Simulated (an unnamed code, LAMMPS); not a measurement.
# Glassy 74SiO2-21Na2O-5TiO2 (mol %) (117 atoms): a short ab initio trajectory, part 3 of 3

Wanted: a short trajectory of glassy 74SiO2-21Na2O-5TiO2 (mol %) (117 atoms) with its pair distributions.

unnamed code; Kohn-Sham DFT, PBEsol, PAW (set soft_2), plane waves.

The cell: 29 Si, 16 Na, 2 Ti and 70 O. The quench rate of 8 K/ps far exceeds what a furnace or splat quench reaches. The starting topology of bonds comes from the classical model. The Brillouin zone is sampled at Γ only, in a cell whose shortest periodic width is 12 Å.

So far, density (g/cm³): step 4 (distances and neighbours late in the run) 2.48.

### 5. Single point at the last frame (continued)

Density of states as counts of states in windows of 1 eV (from the Fermi level), total and the larger projections:

| from (eV) | to (eV) | total | O p | Si p | O s |
| --- | --- | --- | --- | --- | --- |
| -18 | -17 | 23.6 | 0.5 | 3.0 | 18.5 |
| -17 | -16 | 0.1 | 0.0 | 0.0 | 0.1 |
| -16 | -12 | 0.0 | 0.0 | 0.0 | 0.0 |
| -12 | -11 | 9.6 | 6.4 | 0.4 | 0.4 |
| -11 | -10 | 11.4 | 7.6 | 0.8 | 0.6 |
| -10 | -9 | 19.3 | 13.5 | 2.2 | 0.9 |
| -9 | -8 | 26.5 | 19.7 | 4.5 | 0.6 |
| -8 | -7 | 25.9 | 19.7 | 4.7 | 0.4 |
| -7 | -6 | 30.9 | 24.1 | 3.6 | 1.3 |
| -6 | -5 | 64.9 | 54.8 | 4.7 | 2.3 |
| -5 | -4 | 73.4 | 65.3 | 2.9 | 1.6 |
| -4 | -3 | 77.4 | 71.9 | 1.8 | 1.1 |
| -3 | -2 | 53.3 | 50.1 | 1.2 | 0.4 |
| -2 | -1 | 27.4 | 26.0 | 0.6 | 0.1 |
| -1 | 1 | 0.0 | 0.0 | 0.0 | 0.0 |
| 1 | 2 | 10.9 | 1.6 | 0.3 | 0.2 |
| 2 | 3 | 7.1 | 0.9 | 0.2 | 0.6 |
| 3 | 4 | 11.9 | 1.3 | 0.9 | 1.5 |
| 4 | 5 | 17.7 | 1.9 | 3.3 | 2.2 |

Between -26 and -18 eV lie 212 more states.

The stored curve holds about 656 of the 704 electrons; the rest, give or take the few that broadening carries across the Fermi level, lie in deeper levels below its range.

The levels nearest the highest filled one (over half full), pooled over k-points and spins:

```
level less the highest filled one (eV)  occupation
                                -0.271           2
                                -0.246           2
                                -0.173           2
                                -0.154           2
                               -0.0279           2
                                     0           2
                                  2.86           0
                                  2.93           0
                                  3.04           0
                                  3.08           0
                                  3.27           0
                                  3.44           0
```

ELF in the bc plane at fractional x = 0.399, with atoms of Si and Na and Ti and O within 0.2 Å of it. It is the smooth field of the valence electrons, not physical close to the nuclei.

Ten even steps from '0' (0.00) to '9' (0.84), each cell a mean:
```
201000112114997994003799742589998
046510122215985883453488731257872
266630122102799844536335410024420
145410000000356315646400000000100
000000000000000001343244310000000
000110000000000011014899741000000
210010000000000010026899751000001
651000000000000000013676310000015
651000001100000000001111000001014
100000266630000002566420010025421
112430364650010014899961000046763
247883156620353114899994000135774
379997201015887523678874000013442
268887400048998742222110000012321
135544200158998534776310001467762
221100000024554237999851001689863
111000000000000038999840000378741
000000001100000026898510110023310
541000035664200002442114775100014
465000258999741000000148997300056
664000258999852000000147875101026
220000136899731000000012442246631
300000013344322220000112223788997
610000122111577763003676534796599
```
Columns run along b (11.7 Å), rows up along c (11.7 Å). Atoms in or near the plane, at fractional coordinates: Si at (0.31, 0.01), Na at (0.00, 0.17), Na at (0.25, 0.55), Ti at (0.58, 0.87), O at (0.91, 0.01), O at (0.44, 0.94).

Electrostatic potential energy in the bc plane at fractional x = 0.399, with atoms of Si and Na and Ti and O within 0.2 Å of it. With pseudopotentials it is smooth inside the atoms' cores, unlike the true potential.

Ten even steps from '0' (-37 eV) to '9' (10 eV), each cell a mean:
```
988899986101420278878877888884369
864589998767610056324678999999999
840279999999975562000379999999999
876689999999999973001479999999998
888899999999999986435789999999999
889999999999999998888879999999998
788999999999999999999879999999888
458999999999999999999999999999886
458999988889999999999999888999986
889999842478999999999998888999998
999999610068999999965688888999999
788899852479999999843599999999987
256579988899999987777899999999741
016789999999878864468999999998500
037999999999988864468999999998620
678999999999999987325899999997776
899999999999999998424899999999998
889999999999999999888999999999998
468999999999999999999999999999985
016899999868999999999999899999860
137899999535999999999999999999872
788999999757899999999999888899988
999999986212589999999999876773359
999999984000278999999999876740028
```
Columns run along b (11.7 Å; values clipped at the 3rd and 97th percentile), rows up along c (11.7 Å). Atoms in or near the plane, at fractional coordinates: Si at (0.31, 0.01), Na at (0.00, 0.17), Na at (0.25, 0.55), Ti at (0.58, 0.87), O at (0.91, 0.01), O at (0.44, 0.94).

Mean Löwdin charges: Na +0.81, O -0.81, Si +1.67, Ti +1.41 e (they miss 1.0 % of the electrons, so they add up to more than the cell's charge).

Local excerpt of 9 atoms (numbers count through the whole input) about O82, picked at random; x, y, z are measured from there.

```
atom      x      y      z  distance (Å)  bonds  Löwdin charge (e)     Fx     Fy  Fz (eV/Å)
 O82   0.00   0.00   0.00          0.00      2              -0.78  -0.46   0.51      -0.29
Si15   0.43   1.45   0.47          1.58      4               1.75   2.01   0.18       0.64
Si18  -0.18  -1.55  -0.36          1.60      4               1.76   0.86  -0.17       0.18
 O56   0.33  -1.78  -1.84          2.58      2              -0.78   0.16  -0.08      -2.00
O108   0.60  -2.41   0.74          2.59      3              -0.79   0.17  -0.13       0.24
 O99  -0.35   1.95   1.76          2.65      3              -0.79  -0.09   0.12      -0.21
 O83   2.04   1.57   0.69          2.67      3              -0.80  -0.10  -0.74       0.04
 O59  -1.68  -2.05  -0.37          2.68      3              -0.80  -1.82   0.04       0.56
 O93   0.22   2.68  -0.55          2.74      3              -0.78  -0.70   0.35      -1.96
```

The column of bonds counts only the pairs O-Si within 2.12 Å, O-Na within 3.02 Å, O-Ti within 2.64 Å; other neighbours, such as metal atoms beside each other in a compound, aren't counted, and periodic images can show an atom twice.

### 6. What came out

```json
{
 "mean temperature, second half": "305.1 K",
 "temperature swing, second half": "14.36 K",
 "slope of the conserved energy against time, by least squares": "-0.0309 meV/atom/ps",
 "free energy per atom": "-734.7541 eV/atom",
 "pressure": "-0.2077 GPa",
 "r.m.s. force component": "0.7746 eV/Å",
 "gap (highest filled to lowest empty level)": "2.855 eV",
 "wall time of the 2 DFT runs": "21 min"
}
```

Over the second half of 124 fs the temperature averages 305 K, rising from about 294 to 322 K (means over the first and last quarter of that half). The conserved energy stays within 0.038 meV/atom, peak to peak. The count of bonds goes from 204 in the first frame to 203 in the last, by one set of cutoffs: 6 pairs passed out of them and 5 came within. The run spans 0.12 ps, too short for its means to be equilibrium values. Counting bonds as in the table, 56 % of Na atoms have 5, 43 % of O atoms have 3, all Si atoms have 4 and all Ti atoms have 5 bonded neighbours. Counting bonds to Si alone, not to Ti, 66 % of the oxygens join two of these atoms and 34 % one. Filled and empty levels are parted by 2.86 eV (at Γ alone); a semilocal functional tends to put such gaps too low. In a disordered cell it changes from sample to sample, and tail or defect levels can set it.

Caveats: The network of bonds at the start is that of the classical potential that made the cell; in DFT 6 of its 204 bonded pairs passed out of the cutoffs and 5 came within them. The pressure of a single frame lacks the kinetic term, about 0.31 GPa here.

Measured cost of this study's runs, whether or not they are used above (Na16Ti2Si29O70, 117 atoms), on shared hosts:

| program | run | level | k-mesh | cutoff | hardware | wall time |
| --- | --- | --- | --- | --- | --- | --- |
| unnamed code | dynamics of 124 steps | PBEsol | 1×1×1 | 420 eV | 4 threads of Arm Neoverse V2 | 20 min |
| unnamed code | SCF and DOS | PBEsol | 1×1×1 | 420 eV | 4 threads of Arm Neoverse V2 | 35 s |

[Logs are printed without paths, hosts, clocks, repeated set-up lines and the standing remarks that a program may print on its own settings, such as how far it seeks lower states.]

[Hosts, paths, dates, database ids (printed as entryN), source tags and the programs' standing remarks are cut or masked in the printed files.]
